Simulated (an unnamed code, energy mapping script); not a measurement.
# MgWCl4O monolayer: energy mapping under PBE+U (1.8 eV)

How strongly do the moments of MgWCl4O monolayer couple under PBE+U (1.8 eV)? The plan is to run several orders and fit a Heisenberg model.

Program: the unnamed code. Level of theory: PBE with U = 1.8 eV on W d, ortho-atomic projectors, cutoff 250 eV, Gaussian occupations; plane waves, U on orthogonalised atomic orbitals unless named otherwise, collinear spin, no spin–orbit coupling. Results are calculated unless marked as measured.

### 1. The structure

The cell holds 7 atoms: 1 Mg, 1 W, 4 Cl and 1 O. Its edges and angles: a = 6.921 Å, b = 3.946 Å, c = 19.031 Å, α = 90.0°, β = 90.0°, γ = 106.5°. It derives from MgWCl4O. one layer cut from the bulk crystal, unrelaxed, 15 A of vacuum. Vacuum lies along c.

The cell comes from a database of computed structures, and need not be the one that the compound takes in experiment.

A Hubbard U penalises fractional filling of the shell. It raises the cost of virtual hops to the neighbours, so couplings that rest on such hops usually weaken. Settings are also changed on purpose: cutoff 250 eV, Gaussian occupations.

### 2. A run to fix the orbital filling

A corrected shell can settle in several orbital fillings. One parallel run, with an occupation width a fifth wider than the orders use, therefore is to supply the occupation matrices. All orders start from them.

input.yaml

```yaml
crystal:
  lattice:
    - [6.92072, 0.0, 0.0]
    - [-1.121575, 3.783167, 0.0]
    - [0.0, 0.0, 19.031182]
  atoms:
    - { symbol: Mg, position: [0.360177, 0.741277, 0.525472] }
    - { symbol: W, position: [0.996147, 0.059991, 0.497887], spin: 1.0 }
    - { symbol: Cl, position: [0.694633, 0.910272, 0.574361] }
    - { symbol: Cl, position: [0.345031, 0.233149, 0.438302] }
    - { symbol: Cl, position: [0.236386, 0.181565, 0.60591] }
    - { symbol: O, position: [0.053321, 0.588383, 0.506485] }
    - { symbol: Cl, position: [0.811505, 0.967018, 0.39409] }
magnetization:
  spin_polarized: true
kpoints:
  mp_grid: { grid: [6, 10, 1] }
hamiltonian:
  xc: pbe
  hubbard:
    sites: [{ species: W, l: d, u_eff: 1.8 }]
    projectors: ortho-atomic
scf:
  occupations: { method: gaussian, width: 0.06 }
output:
  eigenvalues: true
basis:
  ecutwfc: 250.0
```

Started as:

```
> dft run input.yaml --threads 4 --pin off --max-ram 8192MiB --backend cpu --events-out ev --progress --plain --runs-dir out
```

Numbers of over 12 decimals in the logs are rounded to 6 here.

What it wrote:

```text
Warning: basis.ecutwfc = 250 eV is below the records' recommended 420 eV, and the density's cutoff is lower with it unless basis.ecutrho_ratio is high enough to keep the records' density cutoff: compare with a run at a higher cutoff
Warning: basis.ecutrho_ratio 4 (ecutrho = 1000 eV, dense FFT grid 36×24×100): the grid does not resolve the core-correction charge of O (measure 0.11 e/Å^2.5); warned from 0.08. The energy and each atom's force then go with where the atoms sit on the grid: [figures from the program's tests cut] If this deck is also warned that a cutoff or its ratio is below what is recommended, mend that before anything below. First try basis.xc_grid, which is 1 on this run (the dense grid itself), where it is not refused (2, then 3). Above 1 the core-correction charge is laid on the exchange–correlation grid, and this warning is never given, whether or not the level is enough: [rest of the remark cut]
Engine: dft, aarch64-unknown-linux-gnu
Pseudopotentials: kind: paw
Pseudopotential: Mg, paw, valence charge 10, recommended cutoff 420 eV (normal), Mg.paw
Pseudopotential: W, paw, valence charge 14, recommended cutoff 420 eV (normal), W.paw
Pseudopotential: Cl, paw, valence charge 7, recommended cutoff 420 eV (normal), Cl.paw
Pseudopotential: O, paw, valence charge 6, recommended cutoff 420 eV (normal), O.paw
Functional definition: PBE
  parameter kappa = 0.804
  parameter beta = 0.066725
  exchange = pbe_x(kappa = kappa, mu = beta*pi^2/3)
  correlation = pbe_c(beta = beta)
Crystal: 7 atoms, lattice volume = 498.279 Å³
Basis set: ecut = 250 eV, 4441 PW (Γ)
Bands: 37, of which v1, the nominal top of the filled ones, is band 29 counted from 1 (28 counted from 0)
Symmetry: 1 space group operations
Space group: P1 (ITA 1), of the structure as read, at distance tolerance 7.9e-5 Å
Magnetic group: BNS 1.1 (UNI 1), of the structure as read, at distance tolerance 7.9e-5 Å
k-points: 32 of 60 (time reversal used)
Non-local potential: Mg, projectors of the file, l = 0: 3, l = 1: 2, l = 2: 1
Non-local potential: W, projectors of the file, l = 0: 3, l = 1: 2, l = 2: 2, l = 3: 1
Non-local potential: Cl, projectors of the file, l = 0: 2, l = 1: 2, l = 2: 2
Non-local potential: O, projectors of the file, l = 0: 2, l = 1: 2, l = 2: 1
PAW form: soft (Blöchl's): semilocal exchange-correlation on the pseudo side does not see the compensation charge
PAW one-centre angular grid: Mg, 110 points (default); XC on 64 Gauss nodes
PAW one-centre angular grid: W, 590 points (default); XC on 64 Gauss nodes
PAW one-centre angular grid: Cl, 110 points (default); XC on 64 Gauss nodes
PAW one-centre angular grid: O, 110 points (default); XC on 64 Gauss nodes
[...]
SCF iter  14: F=—  HF=-17196.604005 eV  |F-HF|=—  |Δ(HF+E_count)|=   4.14e-5  Δρ=1.60e-5 (↑1.60e-5 ↓8.09e-6)  dr2=2.73e-6  dr2_m=2.82e-7  M=2.000 μB ∫|m|=2.240 μB  β_m=0.69  ethr=9.51e-8  ⟨swp⟩=2.0  Hψ=3957  notcnv=0  defer=202
SCF iter  15: F=—  HF=-17196.604004 eV  |F-HF|=—  |Δ(HF+E_count)|=   1.28e-6  Δρ=2.23e-5 (↑2.23e-5 ↓2.54e-6)  dr2=1.42e-6  dr2_m=5.50e-7  M=2.000 μB ∫|m|=2.240 μB  β_m=0.84  ethr=4.71e-9  ⟨swp⟩=2.0  Hψ=3830  notcnv=0  defer=202
SCF iter  16: F=—  HF=-17196.604005 eV  |F-HF|=—  |Δ(HF+E_count)|=   1.15e-6  Δρ=1.58e-5 (↑1.58e-5 ↓4.56e-6)  dr2=1.23e-6  dr2_m=2.63e-7  M=2.000 μB ∫|m|=2.240 μB  β_m=0.67  ethr=2.45e-9  ⟨swp⟩=2.0  Hψ=3596  notcnv=0  defer=202
SCF iter  17: F=—  HF=-17196.604006 eV  |F-HF|=—  |Δ(HF+E_count)|=   6.32e-7  Δρ=4.91e-6 (↑4.91e-6 ↓1.27e-6)  dr2=1.02e-7  dr2_m=2.90e-8  M=2.000 μB ∫|m|=2.240 μB  β_m=0.67  ethr=2.13e-9  ⟨swp⟩=2.0  Hψ=3736  notcnv=0  defer=202
SCF iter  18: F=-17196.604006 eV  HF=-17196.604006 eV  |F-HF|=3.07e-9  |Δ(HF+E_count)|=   5.30e-8  Δρ=1.01e-6 (↑1.01e-6 ↓4.84e-7)  dr2=5.89e-9  dr2_m=1.62e-9  M=2.000 μB ∫|m|=2.240 μB  ethr=1.72e-10  ⟨swp⟩=14.0  Hψ=8297  notcnv=0
SCF 1 converged in 18 iterations: F = -17196.604006 eV  dr2 = 5.89e-9
[...]
SCF converged after 18 iterations
Magnetization: 2.0000 μB (30.0000 up, 28.0000 down)
Absolute magnetization: 2.2411 μB (∫|ρ↑−ρ↓|, with the PAW one-centre terms)
Spin contamination: 0.0201 ħ² per cell (⟨S²⟩ above its minimum at these occupations)
Per-site moments (μB) at R_I (Å): [(0.00446298, 0.853004), (0.925654, 0.831323), (0.020140, 0.992628), (0.00575046, 1.063326), (0.00220267, 1.073086), (0.010642, 0.831323), (0.025841, 0.958841)]
Free energy (F): -17196.604006 eV
Harris-Foulkes:  -17196.604006 eV  (|F-HF|=3.07e-9)
Internal energy: -17196.603961 eV  (E = F + TS)
E sigma→0 (E₀):  -17196.603983 eV
Entropy (-TS):   -0.000045 eV (-0.006 meV/atom)
Fermi energy:    -1.870459 eV
--- Per-component energies (eV) ---
  E_band       = -1217.340634
  E_kinetic    = 1349.059084
  E_local      = -26447.052847  (includes V_loc(G=0)·N_el)
  E_nonlocal   = 248.456047
  E_hartree    = 12332.305416
  E_xc         = -797.185882
  E_vxc        = -856.997864  (∫ρ·V_xc dr)
  E_hubbard    = 1.483435  (on-site DFT+U / exact-exchange correction)
  E_vhub       = -0.805277  (the Hubbard potential's part of the band-sum identity)
  E_paw        = -11647.362174  (= ΣΔE_a)
  E_vpaw       = -174.622325  (= ΣTr[D̂ρ^β])
  E_aug_tail   = 0.014139  (compensation charges beyond the density's cutoff)
  E_ewald      = 7763.678820
  E_smearing   = -0.000045  (= −TS)
  E_closure    = 0.000000  (closes the sum)
  Σ components = -17196.604006   (vs F -17196.604006, Δ=0.00e0)
--- Band table (eV; the first three rows and the last of 64) ---
  k-point 0 ↑: bands = [... 25 lower, -5.1915, -5.0571, -5.0402, -3.2599, -3.0827, -1.4915, 0.1852, 0.8144, ... 4 higher]
  k-point 1 ↑: bands = [... 25 lower, -5.1809, -5.1767, -4.8364, -3.2412, -3.0059, -1.6907, 0.1988, 0.9716, ... 4 higher]
  k-point 2 ↑: bands = [... 25 lower, -5.1969, -5.1227, -4.7498, -3.2030, -2.7914, -1.7420, 0.2110, 1.1492, ... 4 higher]
  k-point 31 ↓: bands = [... 25 lower, -5.1341, -5.0379, -4.8329, -0.6022, -0.0310, 0.6804, 0.7979, 1.9131, ... 4 higher]
Occupation matrices written to <dir>
```

It took 17 s on 4 threads of Arm Neoverse V2, shared host; peak memory 0.81 GiB.

Residual by cycle:

cycle, log10 residual and a bar from the least value:
```
        1        0.9 ##############################
        3       -0.6 #########################
        4       -1.6 ######################
        6       -2.6 ##################
        7       -2.1 ####################
        9       -2.5 ###################
       10       -3.7 ###############
       12       -4.1 #############
       13       -4.3 #############
       15       -5.8 ########
       16       -5.9 ########
       18       -8.2
```

The run finished with changed settings (ecut = 250 and occ = "gaussian"); it serves as a test.

### 3. Parallel start in cell A (14 atoms)

Each cell gets its own parallel run on the same mesh, so that most of the mesh error cancels in the differences.

input.yaml

```yaml
crystal:
  lattice:
    - [6.92072, 0.0, 0.0]
    - [-2.24315, 7.566334, 0.0]
    - [0.0, 0.0, 19.031182]
  atoms:
    - { symbol: Mg, position: [0.360177, 0.3706385, 0.525472] }
    - { symbol: Mg, position: [0.360177, 0.8706385, 0.525472] }
    - { symbol: W, position: [0.996147, 0.0299955, 0.497887], spin: 1.0 }
    - { symbol: W, position: [0.996147, 0.5299955, 0.497887], spin: 1.0 }
    - { symbol: Cl, position: [0.694633, 0.455136, 0.574361] }
    - { symbol: Cl, position: [0.694633, 0.955136, 0.574361] }
    - { symbol: Cl, position: [0.345031, 0.1165745, 0.438302] }
    - { symbol: Cl, position: [0.345031, 0.6165745, 0.438302] }
    - { symbol: Cl, position: [0.236386, 0.0907825, 0.60591] }
    - { symbol: Cl, position: [0.236386, 0.5907825, 0.60591] }
    - { symbol: O, position: [0.053321, 0.2941915, 0.506485] }
    - { symbol: O, position: [0.053321, 0.7941915, 0.506485] }
    - { symbol: Cl, position: [0.811505, 0.483509, 0.39409] }
    - { symbol: Cl, position: [0.811505, 0.983509, 0.39409] }
magnetization:
  spin_polarized: true
kpoints:
  mp_grid: { grid: [6, 5, 1] }
hamiltonian:
  xc: pbe
  hubbard:
    sites:
      - { species: W, l: d, u_eff: 1.8 }
      - { site: 2, l: d, u_eff: 1.8, starting_ns: [{ spin: up, occupation_matrix: w2_major }, { spin: down, occupation_matrix: w2_minor }] }
      - { site: 3, l: d, u_eff: 1.8, starting_ns: [{ spin: up, occupation_matrix: w2_major }, { spin: down, occupation_matrix: w2_minor }] }
    projectors: ortho-atomic
    occupation_matrices:
      w2_major:
        matrix:
          - [0.763, 0.193, 0.057, -0.176, -0.115]
          - [0.193, 0.474, 0.015, -0.072, -0.106]
          - [0.057, 0.015, 0.429, -0.121, 0.123]
          - [-0.176, -0.072, -0.121, 0.59, -0.185]
          - [-0.115, -0.106, 0.123, -0.185, 0.756]
      w2_minor:
        matrix:
          - [0.22, -0.061, -0.018, 0.044, 0.029]
          - [-0.061, 0.285, 0.022, 0.011, 0.013]
          - [-0.018, 0.022, 0.219, 0.014, -0.012]
          - [0.044, 0.011, 0.014, 0.248, 0.046]
          - [0.029, 0.013, -0.012, 0.046, 0.207]
scf:
  occupations: { method: gaussian, width: 0.05 }
output:
  eigenvalues: true
basis:
  ecutwfc: 250.0
```

What it wrote:

```text
[...]
Crystal: 14 atoms, lattice volume = 996.558 Å³
Basis set: ecut = 250 eV, 8941 PW (Γ)
Bands: 73, of which v1, the nominal top of the filled ones, is band 58 counted from 1 (57 counted from 0)
Symmetry: 2 space group operations
[...]
k-points: 16 of 30 (time reversal used)
[...]
Starting moments: Σ|m| = 2 μB on 2 of 14 sites
[...]
SCF iter   1: F=—  HF=-34396.887780 eV  |F-HF|=—  |Δ(HF+E_count)|=         —  Δρ=2.12e-2 (↑2.12e-2 ↓2.03e-2)  dr2=1.79e1  dr2_m=7.24e-1  M=4.000 μB ∫|m|=4.076 μB  β_m=1.00  ethr=3.10e-3  ⟨swp⟩=7.8  Hψ=9915  notcnv=0  defer=40
[...]
SCF iter  13: F=-34393.207716 eV  HF=-34393.207716 eV  |F-HF|=8.73e-11  |Δ(HF+E_count)|=   4.13e-9  Δρ=4.75e-7 (↑4.75e-7 ↓3.15e-7)  dr2=3.75e-9  dr2_m=9.14e-10  M=4.000 μB ∫|m|=4.480 μB  ethr=6.29e-11  ⟨swp⟩=1.0  Hψ=5678  notcnv=0
SCF 1 converged in 13 iterations: F = -34393.207716 eV  dr2 = 3.75e-9
[...]
SCF converged after 13 iterations
Magnetization: 4.0000 μB (60.0000 up, 56.0000 down)
Absolute magnetization: 4.4819 μB (∫|ρ↑−ρ↓|, with the PAW one-centre terms)
[...]
Per-site moments (μB) at R_I (Å): [(0.00446355, 0.853004), (0.00446355, 0.853004), (0.925638, 0.831323), (0.925638, 0.831323), (0.020142, 0.992628), (0.020142, 0.992628), (0.00574947, 1.063326), (0.00574947, 1.063326), (0.00220011, 1.073086), (0.00220011, 1.073086), (0.010679, 0.831323), (0.010679, 0.831323), (0.025841, 0.958841), (0.025841, 0.958841)]
Free energy (F): -34393.207716 eV
[...]
Internal energy: -34393.207707 eV  (E = F + TS)
E sigma→0 (E₀):  -34393.207712 eV
Entropy (-TS):   -0.000010 eV (-0.001 meV/atom)
Fermi energy:    -1.869296 eV
[...]
--- Specified on-site occupations, and those of the state reported ---
  electrons in the specified blocks: 8.3820 specified, 8.3826 found
  site 2 (l=d) ↓: largest change of an orbital's occupation 0.0010; electrons 1.1790 specified, 1.1797 found; spectral distance 0.0008
[...]
site 2 (l=d) ↑: largest change of an orbital's occupation 0.0010; electrons 3.0120 specified, 3.0115 found; spectral distance 0.0004
[...]
--- Band table (eV; the first three rows and the last of 32) ---
  k-point 0 ↑: bands = [... 54 lower, -5.0401, -5.0034, -3.2599, -3.1223, -3.0826, -1.9998, -1.4913, -0.6860, ... 11 higher]
  k-point 1 ↑: bands = [... 54 lower, -4.9528, -4.8364, -3.2412, -3.1338, -3.0058, -2.1486, -1.6906, -0.8808, ... 11 higher]
  k-point 2 ↑: bands = [... 54 lower, -4.8252, -4.7498, -3.2030, -3.1641, -2.7916, -2.4876, -1.7417, -1.3357, ... 11 higher]
  k-point 15 ↓: bands = [... 54 lower, -4.8542, -4.8502, -0.7041, -0.6486, -0.6071, -0.4304, -0.2327, 0.1299, ... 11 higher]
Occupation matrices written to <dir>
```

Run time: 30 s. Hardware: 4 threads; peak memory 1.6 GiB.

The run ends ferromagnetic.

### 4. Order 2: compensated +−, cell A of 14 atoms

This order reverses 2 of the 2 neighbours at 3.95 Å and 2 of the 4 neighbours at 6.92 Å, counted for an average magnetic atom.

input.yaml: that of step 3 with these lines changed.

```diff
@@ -9,3 +9,3 @@
     - { symbol: W, position: [0.996147, 0.0299955, 0.497887], spin: 1.0 }
-    - { symbol: W, position: [0.996147, 0.5299955, 0.497887], spin: 1.0 }
+    - { symbol: W, position: [0.996147, 0.5299955, 0.497887], spin: -1.0 }
     - { symbol: Cl, position: [0.694633, 0.455136, 0.574361] }
@@ -30,3 +30,3 @@
       - { site: 2, l: d, u_eff: 1.8, starting_ns: [{ spin: up, occupation_matrix: w2_major }, { spin: down, occupation_matrix: w2_minor }] }
-      - { site: 3, l: d, u_eff: 1.8, starting_ns: [{ spin: up, occupation_matrix: w2_major }, { spin: down, occupation_matrix: w2_minor }] }
+      - { site: 3, l: d, u_eff: 1.8, starting_ns: [{ spin: up, occupation_matrix: w2_minor }, { spin: down, occupation_matrix: w2_major }] }
     projectors: ortho-atomic
```

What it wrote:

```text
[...]
Crystal: 14 atoms, lattice volume = 996.558 Å³
Basis set: ecut = 250 eV, 8941 PW (Γ)
Bands: 73, of which v1, the nominal top of the filled ones, is band 58 counted from 1 (57 counted from 0)
Symmetry: 1 space group operations
[...]
k-points: 16 of 30 (time reversal used)
[...]
Starting moments: Σ|m| = 2 μB on 2 of 14 sites
Starting magnetic order: antiferromagnet; a translation exchanges its spin sublattices: spin-degenerate at every k-point
[...]
the translation (0, 0.5, 0) carries every atom to within crystal.symmetry.tolerance of an atom of its element with the starting moment reversed, but both spin channels are solved: the dense FFT box has an odd point count along it
SCF iter   1: F=—  HF=-34396.920972 eV  |F-HF|=—  |Δ(HF+E_count)|=         —  Δρ=2.06e-2 (↑2.06e-2 ↓2.06e-2)  dr2=1.78e1  dr2_m=6.81e-1  M=0.000 μB ∫|m|=3.729 μB  β_m=1.00  ethr=3.10e-3  ⟨swp⟩=7.1  Hψ=9780  notcnv=0  defer=60
[...]
SCF iter  17: F=-34393.239436 eV  HF=-34393.239436 eV  |F-HF|=2.18e-11  |Δ(HF+E_count)|=   2.03e-9  Δρ=3.83e-7 (↑3.83e-7 ↓3.67e-7)  dr2=2.19e-9  dr2_m=8.01e-10  M=0.000 μB ∫|m|=3.981 μB  ethr=1.78e-11  ⟨swp⟩=1.0  Hψ=5912  notcnv=0
SCF 1 converged in 17 iterations: F = -34393.239436 eV  dr2 = 2.19e-9
[...]
SCF converged after 17 iterations
an eigenvalue changed by more than its tolerance at an iteration that met the thresholds in force, so the SCF went on 1 time: the last check found none over its tolerance
Magnetization: 0.0000 μB (58.0000 up, 58.0000 down)
Absolute magnetization: 3.9802 μB (∫|ρ↑−ρ↓|, with the PAW one-centre terms)
[...]
Per-site moments (μB) at R_I (Å): [(-0.00191235, 0.853004), (0.00191316, 0.853004), (0.837303, 0.831323), (-0.837297, 0.831323), (-0.018354, 0.992628), (0.018353, 0.992628), (-0.00347071, 1.063326), (0.00346816, 1.063326), (0.0051824, 1.073086), (-0.00518231, 1.073086), (0.000219414, 0.831323), (-0.000228786, 0.831323), (-0.027905, 0.958841), (0.027905, 0.958841)]
Free energy (F): -34393.239436 eV
[...]
Internal energy: -34393.239436 eV  (E = F + TS)
E sigma→0 (E₀):  -34393.239436 eV
Fermi energy:    -1.990798 eV
[...]
--- Specified on-site occupations, and those of the state reported ---
  electrons in the specified blocks: 8.3820 specified, 8.3988 found
[...]
--- Band table (eV; the first three rows and the last of 32) ---
  k-point 0 ↑: bands = [... 54 lower, -5.0076, -4.8611, -3.1773, -2.5936, -1.2696, -0.7249, -0.3048, 0.2047, ... 11 higher]
  k-point 1 ↑: bands = [... 54 lower, -4.8837, -4.8158, -3.1711, -2.5659, -1.3879, -0.7189, -0.5143, 0.0499, ... 11 higher]
  k-point 2 ↑: bands = [... 54 lower, -4.8326, -4.7447, -3.1624, -2.5416, -1.4528, -0.8446, -0.6864, -0.2074, ... 11 higher]
  k-point 15 ↓: bands = [... 54 lower, -4.8906, -4.8667, -3.0900, -2.5279, -1.4427, -0.8314, -0.6087, -0.1862, ... 11 higher]
Occupation matrices written to <dir>
```

It took 39 s on 4 threads; peak memory 1.6 GiB; 2.6 min of CPU time.

The run ends antiferromagnetic, 15.86 meV a magnetic atom below the parallel order of its cell.

(Continued in part 2 of 2.)

[Logs and program files are shortened in this print: banners, set-up blocks, solver, clock and traceback lines can be left out without a mark of their own.]

[Logs are printed without paths, hosts, clocks, repeated set-up lines and the standing remarks that a program may print on its own settings, such as how far it seeks lower states.]

[Hosts, paths, dates, database ids (printed as entryN), source tags and the programs' standing remarks are cut or masked in the printed files.]

[Where a cell is said to come from a database of computed structures, the database is the Materials Project.]
